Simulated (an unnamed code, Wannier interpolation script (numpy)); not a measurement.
# Berry curvature and Hall response of 1 ML Ni on Au(111), fcc site, 2 substrate layers, part 2 of 2

How large a transverse current does the Berry curvature of 1 ML Ni on Au(111), fcc site, 2 substrate layers drive, and how does it follow the filling?

unnamed code; PBE, plane waves, spinors with spin–orbit coupling; Wannier interpolation.

So far. Step 2 (Self-consistent run): The run ends ferromagnetic, in the typed pattern. Step 3 (The Wannier set): The run wrote the overlaps, projections and energies for the next step.

### Step 4. Interpolation on dense meshes

Level of this step: Wannier interpolation of PBE plane-wave DFT on spinors with spin-orbit coupling, norm-conserving fully relativistic potentials; rigid bands, intrinsic parts; majority spin along the axis (Wannier interpolation script (numpy)).

Now the model is summed over the zone. Several meshes show the convergence; the finer ones use the symmetry of the state to skip equivalent points.

A script picks the subspace from the projections, lowers the spread by a short descent, and takes spin and orbital operators from the orthonormalised projections. Pairs of states closer than 0.02 eV are damped in the spin and orbital sums (the key broadening serves the optics alone). Meshes are rounded to multiples of the Wannier mesh, and the results are averaged over the point group, which imposes its zeros and equalities. The tops of the windows are set anew from the energies on the Wannier mesh. The cell holds 18.5 Å along the normal, vacuum included. Logs give S/cm of that cell; tables and results give the sheet's conductance, and components with a current or field along the normal have no meaning. The axis is that of the majority spin, which the programs print as a positive magnetization.

Input file berry.in:

```
seed = w
model = projections
fermi_energy = 3.59915
temperature = 200
threads = 4
electrons = 32
moments = -0.000 0.000 -0.004  0.000 -0.000 0.003  0.000 0.000 0.591
meshes = 50 50 1  105 105 1  160 160 1
reduce_mesh = true
outer_window = -5.43 41.12
frozen_window = -5.43 5.60
subspace_iterations = 15
spread_steps = 150
start = atomic
broadening = 0.05
plane = -0.5 -0.5 -0.0  1 0 0  0 1 0
plane_points = 61
node_window = 0.2
node_mesh = 10
tight_binding_limit = true
bands_file = bands.tsv
path = 0 0 0  0.50000003 7.08e-08 0  0.33333336 0.33333338 0  0 0 0
check_window = 1.5
```

Started as:

```sh
python berry.py berry.in
```

The program printed:

```text
Wannier interpolation of Berry-phase quantities

 bands 222, functions 54, k-points 25 (5 5 1), neighbours 8
 states in the outer window: 168 to 196; frozen: 30 to 38
 subspace: Omega_I = 39.4088 A^2 after 15 iterations; least singular value of the projections 8.17e-02; spread descent 150 steps; share on the trial orbitals 0.9697
 total spread 49.7311 A^2
   n      centre (A)                     spread (A^2)
   1    0.1671   -0.5787    7.0153     1.0683
   2    0.1694   -0.5788    7.0142     1.0648
   3    1.2325    1.2995    9.8107     1.0635
   4    1.4326    1.3291    9.8850     1.0750
   5    0.0568   -0.0019    5.8672     1.2354
   6    0.0490   -0.0020    5.8649     1.2238
[...]
sums are averaged over 6 operations of the point group (3 with time reversal)
 Fermi level of the model for 32 electrons at 200 K: 3.5627 eV (-36 meV from the typed one)

 bands on the path within 1.5 eV of the Fermi level: miss against the run's own, r.m.s. 31.3 meV, largest 225 meV (1022 levels)
 model ready after 23 s

 anomalous Hall conductivity at the Fermi level (S/cm)
   mesh            T = 0: yz          zx          xy    |  T: yz          zx          xy       seconds   points summed
   50   50    1          0.0         0.0       110.7  |         0.0         0.0       125.0       4.0      2500
  105  105    1          0.0         0.0       137.4  |         0.0         0.0       167.8       3.6      2125
  160  160    1          0.0         0.0       143.7  |         0.0         0.0       163.3       7.5      4675
 mesh 50 50 1: spin Hall z:xy x:yz y:zx     114.1      48.1      90.3; orbital    -146.0    -416.6    -538.8; Nernst   0.000   0.000   0.622
 mesh 105 105 1: spin Hall z:xy x:yz y:zx     107.9      46.7      88.0; orbital    -154.1    -419.5    -538.6; Nernst   0.000   0.000  -0.269
 mesh 160 160 1: spin Hall z:xy x:yz y:zx     108.2      47.3      89.6; orbital    -154.6    -418.9    -536.5; Nernst   0.000   0.000   0.012
 without the off-diagonal position elements, mesh 105 105 1, at T:         0.0         0.0       169.8
 largest part removed by the averaging on the shifted mesh 50 50 1 (noise of model and mesh): ahc 5, shc 120, ohc 18

 at the Fermi level, T = 200 K: states below 32.000, density of states 3.938 /eV a cell
 anomalous Nernst conductivity yz zx xy (A/(m K)):     0.000     0.000     0.012
 plasma energies xx yy zz (eV):    3.776    3.776    0.000
 spin moment of the model (muB):    0.000    0.000    0.578
 orbital moment about the atoms (muB):   0.0000   0.0000   0.0949
 spin Hall conductivity ((hbar/e) S/cm); rows current, columns field
   x       -23.9        0.0        0.0
             0.0       23.9       47.3
             0.0      -89.6        0.0
   y         0.0       23.9      -47.3
            23.9        0.0        0.0
            89.6        0.0        0.0
   z         0.0      108.2        0.0
          -108.2        0.0        0.0
             0.0        0.0        0.0
 orbital (atom-centred) Hall conductivity ((hbar/e) S/cm); rows current, columns field
   x       -18.5        0.0        0.0
             0.0       18.5     -418.9
             0.0      536.5        0.0
   y         0.0       18.5      418.9
            18.5        0.0        0.0
          -536.5        0.0        0.0
   z         0.0     -154.6        0.0
           154.6        0.0        0.0
             0.0        0.0        0.0
 Berry curvature dipole D_ab:   0.0000   0.0126   0.0000  -0.0126   0.0000   0.0000   0.0000   0.0000   0.0000

[...]
curvature map on 61 x 61 points: largest |Omega| x y z (A^2)       31.8       33.7       79.1

 touching points of neighbouring bands within 0.2 eV: 0 found (1 s; the search isn't exhaustive)
    k (fractional)              lower band  E-EF (eV)  Chern number

 done after 49 s
```

The job ended after 50 s (4 threads of Intel Xeon Platinum 8375C at 2.90GHz (Ice Lake), shared host; peak memory 0.77 GiB; 1.8 min of CPU time).

Counting electrons on the dense mesh moves the Fermi energy by -36 meV from the typed one; the mesh and smearing of the self-consistent run and the miss of the model all enter. All sums of the script use the moved value.

The model follows the run's bands within 1.5 eV of the Fermi energy to 31 meV r.m.s. and 225 meV at worst, inside the 50 and 400 meV that were set as limits.

Wannier model against the run's bands. The electronic bands at the labelled points (eV, zero at the Fermi level of the self-consistent run; # counts the bands kept):

```
          point    #28    #29    #30    #31    #32    #33    #34    #35
              Γ  -1.20  -1.04  -0.75  -0.73  -0.55  -0.52  -0.47  -0.17
0.47 of the way  -1.05  -0.97  -0.84  -0.62  -0.38  -0.28  -0.14   0.56
              M  -0.35  -0.19   0.21   0.40   0.62   1.55   1.59   1.96
0.47 of the way  -0.44  -0.21  -0.10   1.48   2.01   2.26   2.31   2.98
              K  -0.69  -0.54  -0.02   3.00   3.13   3.33   3.37   4.45
0.47 of the way  -0.99  -0.88  -0.70  -0.54  -0.30  -0.17   0.04   1.37
              Γ  -1.20  -1.04  -0.75  -0.73  -0.55  -0.52  -0.47  -0.17
```

The same for DFT:

```
point    #28    #29    #30    #31    #32    #33    #34    #35
    Γ  -1.20  -1.04  -0.75  -0.73  -0.56  -0.52  -0.47  -0.17
    M  -0.37  -0.19   0.20   0.32   0.51   1.32   1.37   1.71
    K  -0.69  -0.54  -0.01   2.83   2.95   3.17   3.22   4.05
    Γ  -1.20  -1.04  -0.75  -0.73  -0.56  -0.52  -0.47  -0.17
```

On the meshes from coarse to fine the Hall conductance at 200 K reads 0.596, 0.799 and 0.778 e²/h. The last step changes it by about 3 %.

On the meshes from coarse to fine the spin Hall component z:xy at 200 K reads 0.543, 0.514 and 0.515 (hbar/e) e²/h. The last step changes it by under 1 %, so at the Fermi energy the sum has settled for this model.

T = 200 K, mesh [160, 160, 1]. The anomalous Hall conductivity, xy by shift of the Fermi energy, zero at the neutral filling:

```
shift of the Fermi energy (eV)  anomalous Hall conductivity, xy (e²/h)
                         -1.50                                  -0.026
                         -1.40                                    1.46
                         -1.35                                    2.67
                         -1.25                                    1.44
                         -1.20                                   0.642
                         -1.10                                   -1.69
                         -1.00                                    0.06
                         -0.95                                   0.349
                         -0.85                                   0.165
                         -0.75                                  -0.032
                         -0.70                                   -2.07
                         -0.60                                   -2.81
                         -0.55                                   -1.91
                         -0.45                                   -1.38
                         -0.35                                   -2.41
                         -0.30                                   -1.97
                         -0.20                                  -0.236
                         -0.10                                    2.76
                         -0.05                                    1.23
                          0.00                                   0.778
                          0.05                                    1.09
                          0.10                                    1.87
                          0.20                                    3.15
                          0.30                                   0.797
                          0.35                                   0.422
                          0.45                                   0.166
                          0.55                                   0.064
                          0.60                                   0.036
                          0.70                                  -0.005
                          0.75                                  -0.021
                          0.85                                  -0.038
                          0.95                                  -0.053
                          1.00                                   -0.06
                          1.10                                  -0.075
                          1.20                                  -0.086
                          1.25                                  -0.093
                          1.35                                  -0.105
                          1.40                                   -0.11
                          1.50                                  -0.123
```

T = 200 K, mesh [160, 160, 1]. The spin Hall conductivity, z:xy by shift of the Fermi energy, zero at the neutral filling:

```
shift of the Fermi energy (eV)  spin Hall conductivity, z:xy ((hbar/e) e²/h)
                         -1.50                                          1.48
                         -1.40                                          1.38
                         -1.30                                          1.26
                         -1.20                                         0.879
                         -1.10                                        -0.036
                         -1.00                                        -0.347
                         -0.90                                        -0.064
                         -0.80                                          1.31
                         -0.65                                          2.57
                         -0.55                                          1.98
                         -0.45                                          1.19
                         -0.35                                         0.153
                         -0.25                                         0.557
                         -0.15                                          1.76
                         -0.05                                         0.772
                          0.00                                         0.515
                          0.05                                         0.448
                          0.15                                          1.08
                          0.25                                          1.14
                          0.35                                         0.672
                          0.45                                         0.568
                          0.55                                         0.527
                          0.65                                         0.504
                          0.80                                         0.484
                          0.90                                         0.472
                          1.00                                         0.461
                          1.10                                         0.451
                          1.20                                         0.436
                          1.30                                         0.424
                          1.40                                         0.412
                          1.50                                         0.402
```

Sign(Ω) log10(1 + |Ω|/Å²), Ω along z of the filled states over k along [1.0, 0.0, 0.0] and k along [0.0, 1.0, 0.0].

Values, 12 rows by 16 columns, each cell a mean:
```
 0.37  0.04  0.66  0.76  0.74  0.70  0.30  0.20  0.39  0.22  0.05 -0.18 -0.23 -0.10  0.19  0.27
 0.22 -0.81 -0.48  0.37  0.51  0.56  0.20 -0.14 -0.94 -0.05  0.03  0.02  0.07  0.07  0.05  0.15
-0.46 -0.47 -0.28 -0.02  0.05  0.12  0.09 -0.03 -0.26 -0.35 -0.47 -0.28 -0.02  0.08  0.02 -0.24
-0.49 -0.28 -0.11 -0.11 -0.13 -0.24 -0.01 -0.24 -0.17 -0.11 -0.03 -0.38 -0.39 -0.07  0.03 -0.21
-0.11 -0.43 -0.14 -0.17 -0.34 -0.59  0.26  0.13 -0.49 -0.38 -0.17 -0.02 -0.35 -0.34  0.21  0.15
 0.40 -0.98 -0.50 -0.08 -0.27 -0.64 -0.12  0.15 -0.05 -0.41 -0.44 -0.11 -0.15 -0.93 -0.15  0.38
-0.04  0.14 -0.25  0.07  0.03 -0.26  0.24  0.14  0.07  0.05  0.10 -0.09  0.04 -0.13  0.19  0.01
-0.09 -0.15  0.53  0.64  0.30  0.15  0.08 -0.14 -0.40 -0.37 -0.13 -0.07  0.14  0.32  0.58  0.46
 0.24 -0.16 -0.03  0.51  0.66  0.41  0.15 -0.01 -0.33 -0.41 -0.39 -0.05  0.08  0.33  0.61  0.71
 0.24 -0.17 -0.15 -0.11  0.31  0.74  0.32 -0.04 -0.13 -0.15 -0.13 -0.08 -0.02  0.03  0.48  0.70
-0.04 -0.15 -0.16 -0.15 -0.15  0.08  0.17 -0.03 -0.91 -0.29 -0.13 -0.07 -0.19 -0.96  0.07  0.09
-0.19 -0.19  0.10  0.16  0.14  0.05 -0.32  0.04  0.10 -0.08 -0.43 -0.53 -0.56 -0.42  0.21  0.26
```
Columns: k along [1.0, 0.0, 0.0] from -0.5 to 0.5; rows upwards: k along [0.0, 1.0, 0.0] from -0.5 to 0.5.

### Step 5. A check by hand

The log gives 163.3 S/cm for a cell 18.45 Å high. A sheet's conductance is that value times the height: 163.3 S/cm × 18.45×10⁻⁸ cm = 3.013×10⁻⁵ S. One quantum is e²/h = 3.874×10⁻⁵ S, so the sheet carries 0.778 e²/h, whatever the vacuum.

### Step 6. What came out

| Item | Value |
| --- | --- |
| state | ferromagnetic |
| anomalous Hall conductivity at 200 K, σ_xy | 0.778 e²/h |
| anomalous Nernst conductivity at 200 K | 0.022 nA/K, in doubt |
| spin Hall conductivity z:xy (spin:current,field) at 200 K | 0.515 (hbar/e) e²/h |
| Wannier functions | 54, miss along the path 31 meV r.m.s. near the Fermi energy |

What this shows: At 200 K the intrinsic Hall conductivity of the sheet is 0.778 e²/h. The spin Hall conductivity z:xy is 0.515 (hbar/e) e²/h. Within ±1.0 eV this spin Hall component is largest in size, about 2.6, with the Fermi energy shifted by -0.65 eV, and it changes sign in that range; away from zero shift the mesh wasn't checked. In doubt: the Nernst value (not converged in the mesh; not checked against a second model) and the spin Hall value (on the coarsest mesh the averaging over the point group removed a part that isn't small against it). A shift of the Fermi energy by ±0.1 eV moves the largest component between 0.778 and 2.76 e²/h, so doping, disorder or another functional can change it much. Leaving out the off-diagonal position elements (the tight-binding limit) moves the Hall vector by 1.2 %. The curvature on the map reaches about 79 Å². In the results only the spin Hall component with the spin along the moments is given; where spin–orbit splittings are small, it also hangs on the damping of close pairs (0.02 eV here). Only the intrinsic part is computed; wherever there are carriers, scattering adds side-jump and skew parts of either sign. The typed magnetic state was kept; it was not shown to be the lowest, and a real sample may order otherwise. The atoms were not relaxed.

[Logs and program files are shortened in this print: banners, set-up blocks, solver, clock and traceback lines can be left out without a mark of their own.]

[Logs are printed without paths, hosts, clocks, repeated set-up lines and the standing remarks that a program may print on its own settings, such as how far it seeks lower states.]

[Hosts, paths, dates, database ids (printed as entryN), source tags and the programs' standing remarks are cut or masked in the printed files.]

[Where a cell is said to come from a database of computed structures, the database is the Materials Project.]

[Lattice constants of own cells that a recipe calls measured were typed without a cited source.]
